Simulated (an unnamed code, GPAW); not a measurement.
## A 6-layer slab of Ba(110): converging a work function

Aim: the settings at which the work function of a 6-layer slab of Ba(110) stops moving.

Program: GPAW 26.7.0 and the unnamed code. Level of theory: unnamed-code plane waves; slab in vacuum with a dipole correction, relaxation, in the first sound run; inputs show where later runs differ. Results are calculated unless marked as measured.

## 1. Starting point

The cell holds 6 atoms: 6 Ba. Cell: a = 4.347 Å, b = 4.347 Å, c = 33.748 Å, α = 90.0°, β = 90.0°, γ = 70.5°. Vacuum lies along c.

## 2. Relaxing the atoms

The atoms are relaxed first, since the surface dipole, and with it the work function, follows the positions of the outer layers. The lowest 3 atoms are held at bulk positions and keep their forces.

The input, input.yaml:

```yaml
crystal:
  lattice:
    - [3.5496760416, -2.51, 0.0]
    - [3.5496760416, 2.51, 0.0]
    - [0.0, 0.0, 33.7483802078]
  atoms:
    - { symbol: Ba, position: [0.0, 0.0, 0.2370484139] }
    - { symbol: Ba, position: [0.5, 0.5, 0.3422290483] }
    - { symbol: Ba, position: [0.0, 0.0, 0.4474096828] }
    - { symbol: Ba, position: [0.5, 0.5, 0.5525903172] }
    - { symbol: Ba, position: [0.0, 0.0, 0.6577709517] }
    - { symbol: Ba, position: [0.5, 0.5, 0.7629515861] }
kpoints:
  mp_grid: { grid: [8, 8, 1] }
hamiltonian:
  xc: pbe
scf:
  occupations: { method: fermi_dirac, width: 0.1 }
efield:
  axis: 3
  dipole_correction: true
  ramp_width: 0.05
relax:
  f_tol: 0.02
  max_steps: 60
  constraints: [{ sites: [0, 1, 2] }]
output:
  write_potential: true
  write_density: true
  volumetric_format: npy
```

The run is started by

```
dft run input.yaml --threads 4 --pin off --max-ram 8192MiB --backend cpu --events-out ev --progress --plain --runs-dir out
```

Numbers of over 12 decimals in the logs are rounded to 6 here.

The log of the run:

```text
Engine: dft, x86_64-unknown-linux-gnu
Pseudopotentials: kind: paw
Pseudopotential: Ba, paw, valence charge 10, recommended cutoff 420 eV (normal), Ba.paw
Functional definition: PBE
  parameter kappa = 0.804
  parameter beta = 0.066725
  exchange = pbe_x(kappa = kappa, mu = beta*pi^2/3)
  correlation = pbe_c(beta = beta)
Crystal: 6 atoms, lattice volume = 601.375 Å³
Basis set: ecut = 420 eV, 11787 PW (Γ), exchange–correlation on 60×60×480 points (8 copies of the dense FFT grid, shifted against one another)
Bands: 36, of which v1, the nominal top of the filled ones, is band 30 counted from 1 (29 counted from 0)
Symmetry: 4 space group operations
k-points: 21 of 64
Non-local potential: Ba, projectors of the file, l = 0: 3, l = 1: 2, l = 2: 2, l = 3: 2
PAW form: soft (Blöchl's): semilocal exchange-correlation on the pseudo side does not see the compensation charge
PAW one-centre angular grid: Ba, 194 points (default); XC on 64 Gauss nodes
Initial density: superposition of atomic densities (neutral atoms: chi_scale 0, normalization atom), corrected by the library's trained network
Initial wavefunctions: pseudopotential atomic-orbital guess
Functional: x = pbe(κ = 0.804, μ = 0.219515), c = pbe(β = 0.066725)
SCF iter   1: F=—  HF=-35696.675969 eV  |F-HF|=—  |Δ(HF+E_count)|=         —  Δρ=1.03e-3  dr2=6.36e-2  ethr=1.77e-3  p=0.000 e·Å  D=5.93e-14 V/Å  ΔV_dip=-0.00 eV  dr2_dipole=5.64e-10  V_vac-E_F(+/−)=2.60/2.60 eV  ⟨swp⟩=15.2  Hψ=11929  notcnv=0
efield: sawtooth ramp at fractional position 0.9750 (placed from the atoms, in the widest stretch of the axis that holds none; the zero of the levels goes with the place), width 0.0500; the density the first Hamiltonian is built on has a dipole p = 0.000 e·Å; the dipole correction subtracts the counter field D = 5.93e-14 V/Å, which shifts the + side's vacuum level by -0.00 eV against the − side's; the planar-averaged density in the ramp window peaks in size at 6.4e-5 e/Å³
automatic band count: the SCF goes on with 42 bands, as 36 were too few: the levels above may hold too much charge
preconditioner: auto → LDOS  [metal: Δε(μ)=0.038 eV  Ē_g=1.565 eV  σ=0.100 eV  W_gap=0.09  n_scr=76 (ndim 8)  ℏωp=5.2 eV  f_vac=0.322  D(μ)=8.09/eV (n_scr^D=28)  β→1.0]
SCF iter   2: F=—  HF=-35696.675317 eV  |F-HF|=—  |Δ(HF+E_count)|=   6.53e-4  Δρ=3.61e-4  dr2=3.57e-3  ethr=1.06e-4  p=-0.000 e·Å  D=-2.84e-7 V/Å  ΔV_dip=0.00 eV  dr2_dipole=1.84e-9  V_vac-E_F(+/−)=2.50/2.50 eV  ⟨swp⟩=1.3  Hψ=1110  notcnv=0
SCF iter   3: F=—  HF=-35696.675737 eV  |F-HF|=—  |Δ(HF+E_count)|=   4.21e-4  Δρ=1.47e-4  dr2=4.48e-4  ethr=5.95e-6  p=-0.000 e·Å  D=-3.39e-6 V/Å  ΔV_dip=0.00 eV  dr2_dipole=9.94e-9  V_vac-E_F(+/−)=2.46/2.46 eV  ⟨swp⟩=2.2  Hψ=1458  notcnv=0
SCF iter   4: F=—  HF=-35696.675781 eV  |F-HF|=—  |Δ(HF+E_count)|=   4.33e-5  Δρ=6.81e-5  dr2=1.27e-4  ethr=7.47e-7  p=0.000 e·Å  D=5.56e-7 V/Å  ΔV_dip=-0.00 eV  dr2_dipole=2.12e-9  V_vac-E_F(+/−)=2.45/2.45 eV  ⟨swp⟩=2.0  Hψ=1484  notcnv=0
iter 5 did not close the SCF: its close was put off for the readings that it lacked (scf_convergence_deferred on its scf_iter line)
SCF iter   5: F=-35696.675775 eV  HF=-35696.675775 eV  |F-HF|=4.12e-7  |Δ(HF+E_count)|=   6.07e-6  Δρ=1.30e-5  dr2=3.44e-6  ethr=2.12e-7  p=-0.000 e·Å  D=-8.39e-8 V/Å  ΔV_dip=0.00 eV  dr2_dipole=7.79e-10  V_vac-E_F(+/−)=2.44/2.44 eV  ⟨swp⟩=2.1  Hψ=1387  notcnv=0
SCF iter   6: F=-35696.675776 eV  HF=-35696.675776 eV  |F-HF|=5.12e-8  |Δ(HF+E_count)|=   1.41e-6  Δρ=3.71e-6  dr2=3.35e-7  ethr=5.74e-9  p=0.000 e·Å  D=6.05e-7 V/Å  ΔV_dip=-0.00 eV  dr2_dipole=3.76e-12  V_vac-E_F(+/−)=2.44/2.44 eV  ⟨swp⟩=10.3  Hψ=8386  notcnv=0
SCF 1 converged in 6 iterations: F = -35696.675776 eV  dr2 = 3.35e-7
  greatest PAW one-centre occupation: 0.959 electrons in one spin orbital (limit 2), on the Ba atom at site 5 (counted from 0), in its partial waves of l = 0
relax step   1: F+E_penalty+E_count = -35696.67577595 eV  Δ(F+E_penalty+E_count) = +0.000e0 eV  max|allowed force component| = 6.521e-2 eV/Å  Δτ_max = 0.0000 Å  (6 SCF iters, dr2 threshold 1.00e-5 eV, accepted)
Bands: 42, of which v1, the nominal top of the filled ones, is band 30 counted from 1 (29 counted from 0)
Initial density: handed on by an earlier stage of this run
Initial wavefunctions: those handed on with the density
iter 1 solved again at ethr=8.71e-6 eV; its pass at ethr=3.10e-3 eV (dr2=5.22e-3 eV) is discarded
SCF iter   1: F=—  HF=-35696.677747 eV  |F-HF|=—  |Δ(HF+E_count)|=         —  Δρ=2.40e-4  dr2=9.06e-3  ethr=8.71e-6  p=0.000 e·Å  D=6.08e-7 V/Å  ΔV_dip=-0.00 eV  dr2_dipole=2.49e-3  V_vac-E_F(+/−)=2.44/2.44 eV  ⟨swp⟩=2.0  Hψ=2536  notcnv=0
efield: sawtooth ramp at fractional position 0.9750 (handed on by an earlier solve), width 0.0500; the density the first Hamiltonian is built on has a dipole p = 0.000 e·Å; the dipole correction subtracts the counter field D = 6.08e-7 V/Å, which shifts the + side's vacuum level by -0.00 eV against the − side's; the planar-averaged density in the ramp window peaks in size at 9.3e-6 e/Å³
eigensolver tolerance schedule calibrated: the retry pair's looser diagonalisation under-reported the residual by θ = 0.42 (0.17/decade); ethr = c·dr2/N_el runs at the constant in force after the calibration composes with the one it found (an armed cap, an earlier calibration), c = 3.6e-2
preconditioner: auto → LDOS  [metal: Δε(μ)=0.039 eV  Ē_g=1.564 eV  σ=0.100 eV  W_gap=0.10  n_scr=76 (ndim 8)  ℏωp=5.2 eV  f_vac=0.324  D(μ)=8.14/eV (n_scr^D=28)  β→1.0]
SCF iter   2: F=—  HF=-35696.677291 eV  |F-HF|=—  |Δ(HF+E_count)|=   4.56e-4  Δρ=7.07e-5  dr2=3.19e-4  ethr=5.48e-6  p=0.001 e·Å  D=4.48e-4 V/Å  ΔV_dip=-0.02 eV  dr2_dipole=3.58e-6  V_vac-E_F(+/−)=2.42/2.44 eV  ⟨swp⟩=1.9  Hψ=1015  notcnv=0
SCF iter   3: F=—  HF=-35696.677297 eV  |F-HF|=—  |Δ(HF+E_count)|=   6.47e-6  Δρ=2.45e-5  dr2=1.48e-5  ethr=1.93e-7  p=0.001 e·Å  D=2.24e-4 V/Å  ΔV_dip=-0.01 eV  dr2_dipole=1.76e-6  V_vac-E_F(+/−)=2.43/2.44 eV  ⟨swp⟩=2.0  Hψ=1379  notcnv=0
SCF iter   4: F=—  HF=-35696.677174 eV  |F-HF|=—  |Δ(HF+E_count)|=   1.23e-4  Δρ=5.62e-6  dr2=1.03e-6  ethr=8.98e-9  p=0.001 e·Å  D=1.74e-4 V/Å  ΔV_dip=-0.01 eV  dr2_dipole=2.05e-7  V_vac-E_F(+/−)=2.43/2.44 eV  ⟨swp⟩=2.0  Hψ=1579  notcnv=0
SCF iter   5: F=—  HF=-35696.677174 eV  |F-HF|=—  |Δ(HF+E_count)|=   1.31e-7  Δρ=2.47e-6  dr2=1.41e-7  ethr=6.05e-11  p=0.000 e·Å  D=1.16e-4 V/Å  ΔV_dip=-0.00 eV  dr2_dipole=4.69e-9  V_vac-E_F(+/−)=2.43/2.44 eV  ⟨swp⟩=11.0  Hψ=7215  notcnv=0
SCF iter   6: F=-35696.677174 eV  HF=-35696.677174 eV  |F-HF|=5.68e-10  |Δ(HF+E_count)|=   1.95e-8  Δρ=6.20e-7  dr2=9.39e-9  ethr=6.05e-11  p=0.000 e·Å  D=8.53e-5 V/Å  ΔV_dip=-0.00 eV  dr2_dipole=6.86e-10  V_vac-E_F(+/−)=2.44/2.44 eV  ⟨swp⟩=10.2  Hψ=6249  notcnv=0
SCF 2 converged in 6 iterations: F = -35696.677174 eV  dr2 = 9.39e-9
relax step   2: F+E_penalty+E_count = -35696.67717436 eV  Δ(F+E_penalty+E_count) = -1.398e-3 eV  max|allowed force component| = 3.922e-2 eV/Å  Δτ_max = 0.0214 Å  (6 SCF iters, accepted)
SCF iter   1: F=—  HF=-35696.679050 eV  |F-HF|=—  |Δ(HF+E_count)|=         —  Δρ=4.03e-4  dr2=1.69e-2  ethr=6.14e-4  p=0.000 e·Å  D=8.53e-5 V/Å  ΔV_dip=-0.00 eV  dr2_dipole=2.03e-6  V_vac-E_F(+/−)=2.44/2.44 eV  ⟨swp⟩=4.1  Hψ=1913  notcnv=0
efield: sawtooth ramp at fractional position 0.9750 (handed on by an earlier solve), width 0.0500; the density the first Hamiltonian is built on has a dipole p = 0.000 e·Å; the dipole correction subtracts the counter field D = 8.53e-5 V/Å, which shifts the + side's vacuum level by -0.00 eV against the − side's; the planar-averaged density in the ramp window peaks in size at 9.3e-6 e/Å³
preconditioner: auto → LDOS  [metal: Δε(μ)=0.040 eV  Ē_g=1.566 eV  σ=0.100 eV  W_gap=0.10  n_scr=76 (ndim 8)  ℏωp=5.2 eV  f_vac=0.326  D(μ)=8.10/eV (n_scr^D=28)  β→1.0]
SCF iter   2: F=—  HF=-35696.678182 eV  |F-HF|=—  |Δ(HF+E_count)|=   8.68e-4  Δρ=1.33e-4  dr2=6.52e-3  ethr=2.81e-5  p=0.004 e·Å  D=1.35e-3 V/Å  ΔV_dip=-0.05 eV  dr2_dipole=7.73e-3  V_vac-E_F(+/−)=2.40/2.44 eV  ⟨swp⟩=1.0  Hψ=1050  notcnv=0
SCF iter   3: F=—  HF=-35696.678168 eV  |F-HF|=—  |Δ(HF+E_count)|=   1.38e-5  Δρ=3.66e-5  dr2=3.78e-4  ethr=1.09e-5  p=0.002 e·Å  D=6.73e-4 V/Å  ΔV_dip=-0.02 eV  dr2_dipole=4.36e-4  V_vac-E_F(+/−)=2.42/2.44 eV  ⟨swp⟩=1.0  Hψ=882  notcnv=0
SCF iter   4: F=—  HF=-35696.678178 eV  |F-HF|=—  |Δ(HF+E_count)|=   1.03e-5  Δρ=3.03e-5  dr2=4.11e-5  ethr=6.31e-7  p=0.001 e·Å  D=3.62e-4 V/Å  ΔV_dip=-0.01 eV  dr2_dipole=5.63e-6  V_vac-E_F(+/−)=2.43/2.44 eV  ⟨swp⟩=2.0  Hψ=1069  notcnv=0
SCF iter   5: F=—  HF=-35696.678053 eV  |F-HF|=—  |Δ(HF+E_count)|=   1.25e-4  Δρ=5.65e-6  dr2=1.01e-6  ethr=6.85e-8  p=0.001 e·Å  D=3.14e-4 V/Å  ΔV_dip=-0.01 eV  dr2_dipole=1.52e-9  V_vac-E_F(+/−)=2.43/2.44 eV  ⟨swp⟩=2.0  Hψ=1379  notcnv=0
SCF iter   6: F=—  HF=-35696.678054 eV  |F-HF|=—  |Δ(HF+E_count)|=   2.56e-7  Δρ=2.74e-6  dr2=2.10e-7  ethr=1.67e-10  p=0.001 e·Å  D=2.46e-4 V/Å  ΔV_dip=-0.01 eV  dr2_dipole=5.79e-8  V_vac-E_F(+/−)=2.43/2.44 eV  ⟨swp⟩=11.4  Hψ=7364  notcnv=0
SCF iter   7: F=-35696.678054 eV  HF=-35696.678054 eV  |F-HF|=1.23e-8  |Δ(HF+E_count)|=   1.04e-8  Δρ=7.04e-7  dr2=1.22e-8  ethr=1.67e-10  p=0.001 e·Å  D=2.12e-4 V/Å  ΔV_dip=-0.01 eV  dr2_dipole=6.49e-9  V_vac-E_F(+/−)=2.43/2.44 eV  ⟨swp⟩=10.3  Hψ=6561  notcnv=0
SCF 3 converged in 7 iterations: F = -35696.678054 eV  dr2 = 1.22e-8
relax step   3: F+E_penalty+E_count = -35696.67805363 eV  Δ(F+E_penalty+E_count) = -8.793e-4 eV  max|allowed force component| = 2.546e-3 eV/Å  Δτ_max = 0.0458 Å  (7 SCF iters, accepted)
NSCF: frozen V_eff on 21 k-points
the band table was solved once a step of the walk had ended and its energy, with any forces and stress, was formed, with the checks that follow a solve (4765 applications of the Hamiltonian). They found nothing against the state; the energy, forces and stress were not computed again (output.eigenvalues in the input reference)
WARN: The output density's exchange-correlation potential varies sharply where the density is thin. Do not read a vacuum level from v_tot or v_xc, or from such a field of the output density. On a cell that repeats whose density bears no net charge and no dipole along the vacuum's axis use v_es (v_loc + v_h of the components); under efield.dipole_correction with no amplitude use v_es + v_field, which holds any externa [...]
SCF converged after 7 iterations
Free energy (F): -35696.678054 eV
Harris-Foulkes:  -35696.678054 eV  (|F-HF|=1.23e-8)
Internal energy: -35696.393180 eV  (E = F + TS)
E sigma→0 (E₀):  -35696.535617 eV
Entropy (-TS):   -0.284873 eV (-47.479 meV/atom)
Fermi energy:    2.859429 eV
Dipole field:    D = 0.000275 V/Å  (p = 0.000914 e·Å, saw-weighted, corrected)
Work function:   Φ+ = 2.4296 eV   Φ− = 2.4390 eV
Levels:          The Fermi level and band energies are counted from a zero that moves with the ramp; work functions are not
--- Per-component energies (eV) ---
  E_band       = -694.089552
  E_kinetic    = 997.394315
  E_local      = -16860.687957  (includes V_loc(G=0)·N_el)
  E_nonlocal   = 342.529004
  E_hartree    = 7920.637778
  E_xc         = -998.003436
  E_vxc        = -800.021504  (∫ρ·V_xc dr)
  E_paw        = -31354.927229  (= ΣΔE_a)
  E_vpaw       = -214.576067  (= ΣTr[D̂ρ^β])
  E_aug_tail   = -0.000010  (compensation charges beyond the density's cutoff)
  E_efield     = 0.000000  (sawtooth field / dipole correction)
  E_vefield    = 0.000147  (∫n·V_field dr)
  E_ewald      = 4256.664356
  E_smearing   = -0.284873  (= −TS)
  E_closure    = 0.000000  (closes the sum)
  Σ components = -35696.678054   (vs F -35696.678054, Δ=0.00e0)
--- Forces (eV/Å), atoms counted from 1 ---
  atom   1  Ba    -0.00000000     0.00000000     0.05542462
  atom   2  Ba     0.00000000    -0.00000000    -0.06535400
  atom   3  Ba     0.00000000    -0.00000000     0.01168902
  atom   4  Ba     0.00000000     0.00000000    -0.00126743
  atom   5  Ba     0.00000000    -0.00000000    -0.00254562
  atom   6  Ba     0.00000000    -0.00000000     0.00202560
  max |Σ_I F_I| component: 2.78e-5 eV/Å
--- Band table (eV; the first three rows and the last of 21) ---
  k-point 0: bands = [... 26 lower, 0.7925, 1.2421, 1.6563, 1.8955, 3.2796, 3.2966, 3.5483, 3.6070, ... 8 higher]
  k-point 1: bands = [... 26 lower, 0.9877, 1.4330, 1.8559, 2.1083, 3.3087, 3.3294, 3.5391, 3.5804, ... 8 higher]
  k-point 2: bands = [... 26 lower, 1.4615, 1.8563, 2.2760, 2.5954, 3.2644, 3.3083, 3.4015, 3.4722, ... 8 higher]
  k-point 20: bands = [... 26 lower, 2.3556, 2.3690, 2.4095, 2.5207, 2.5431, 2.5605, 2.8445, 3.2603, ... 8 higher]
--- Relaxed structure (3 steps of the walk, 3 accepted, 0 SCFs on fresh bases) ---
  F+E_penalty+E_count = -35696.67805363 eV   max|allowed force component| = 2.546e-3 eV/Å
  atoms:
    - { symbol: Ba, position: [0.0, 0.0, 0.2370484139] }
    - { symbol: Ba, position: [0.5, 0.5, 0.342229] }
    - { symbol: Ba, position: [0.0, 0.0, 0.447410] }
    - { symbol: Ba, position: [0.5, 0.5, 0.552589] }
    - { symbol: Ba, position: [0, 0, 0.658182] }
    - { symbol: Ba, position: [0.5, 0.5, 0.760961] }
```

The job ended after 44 s (4 threads of Intel Xeon Platinum 8259CL at 2.50GHz (Skylake/Cascade Lake), shared host; peak memory 1.2 GiB).

Relaxation path:

```tsv
step	energy less that of the first step (eV)	largest force component (eV/Å)
1	0.0000	0.0652
2	-0.0014	0.0392
3	-0.0023	0.0025
```

The run keeps the 4 symmetry operations that it works with, so distortions that break them were not tested.

The atoms that moved most (Å):

```tsv
atom	dx	dy	dz	length
Ba6	0.000	0.000	-0.067	0.067
Ba5	0.000	0.000	0.014	0.014
```

Final coordinates:

```cif
data_structure
_symmetry_space_group_name_H-M 'P 1'
_symmetry_Int_Tables_number 1
_cell_length_a 4.3474
_cell_length_b 4.3474
_cell_length_c 33.7484
_cell_angle_alpha 90.000
_cell_angle_beta 90.000
_cell_angle_gamma 70.529
_cell_volume 601.37
loop_
_atom_site_label
_atom_site_type_symbol
_atom_site_fract_x
_atom_site_fract_y
_atom_site_fract_z
_atom_site_occupancy
Ba1 Ba 0.00000 0.00000 0.23705 1
Ba2 Ba 0.50000 0.50000 0.34223 1
Ba3 Ba 0.00000 0.00000 0.44741 1
Ba4 Ba 0.50000 0.50000 0.55259 1
Ba5 Ba 0.00000 0.00000 0.65818 1
Ba6 Ba 0.50000 0.50000 0.76096 1
```

This step gave:

```yaml
free_energy: -35696.6781 eV
smearing_term_ts: 0.2849 eV
symmetry_operations: 4
upper_work_function: 2.430 eV
lower_work_function: 2.439 eV
dipole_along_the_normal: 9.14e-4 e·Å
dipole_field: 2.75e-4 V/Å
vacuum_level_above: 5.289 eV
vacuum_level_below: 5.298 eV
```

The electrostatic potential energy of an electron (with the applied field's), less the Fermi level, planar mean by z:

z (Å), electrostatic potential energy of an electron (with the applied field's), less the Fermi level, planar mean (eV) and a bar from the least value:
```
        0       2.43 ##############################
        1       2.44 ##############################
        2       2.44 ##############################
        3       2.43 ##############################
        4       2.41 ##############################
        5       2.28 ##############################
        6       1.61 ############################
        7      -1.93 ##################
        8      -8.43 
        9      -1.34 ####################
       10       1.30 ###########################
       11      -5.64 ########
       12      -6.48 #####
       13       1.00 ##########################
       14      -0.59 ######################
       15      -8.17 #
       16      -2.25 #################
       17       1.39 ###########################
       18      -4.79 ##########
       19      -7.19 ###
       20       0.71 #########################
       21       0.13 ########################
       22      -7.80 ##
       23      -3.33 ##############
       24       1.31 ###########################
       25      -4.49 ###########
       26      -7.61 ##
       27       0.02 #######################
       28       1.94 #############################
       29       2.34 ##############################
       30       2.42 ##############################
       31       2.43 ##############################
       32       2.43 ##############################
       33       2.43 ##############################
```

Table of valence density, planar mean by z:

z (Å), valence density, planar mean (e/Å³) and a bar:
```
        2      0.000 
        3      0.000 
        4      0.000 
        5      0.002 
        6      0.011 #
        7      0.103 ###########
        8      0.294 ##############################
        9      0.108 ###########
       10      0.045 #####
       11      0.248 #########################
       12      0.267 ###########################
       13      0.048 #####
       14      0.087 #########
       15      0.291 ##############################
       16      0.138 ##############
       17      0.042 ####
       18      0.221 #######################
       19      0.281 #############################
       20      0.054 #####
       21      0.068 #######
       22      0.288 #############################
       23      0.176 ##################
       24      0.044 #####
       25      0.212 ######################
       26      0.286 #############################
       27      0.042 ####
       28      0.007 #
       29      0.001 
       30      0.000 
       31      0.000 
       32      0.000
```

The relaxation lowered the energy of the cell by 0.00228 eV.

[end of part 1 of 3]

[Logs are printed without paths, hosts, clocks, repeated set-up lines and the standing remarks that a program may print on its own settings, such as how far it seeks lower states.]

[Hosts, paths, dates, database ids (printed as entryN), source tags and the programs' standing remarks are cut or masked in the printed files.]
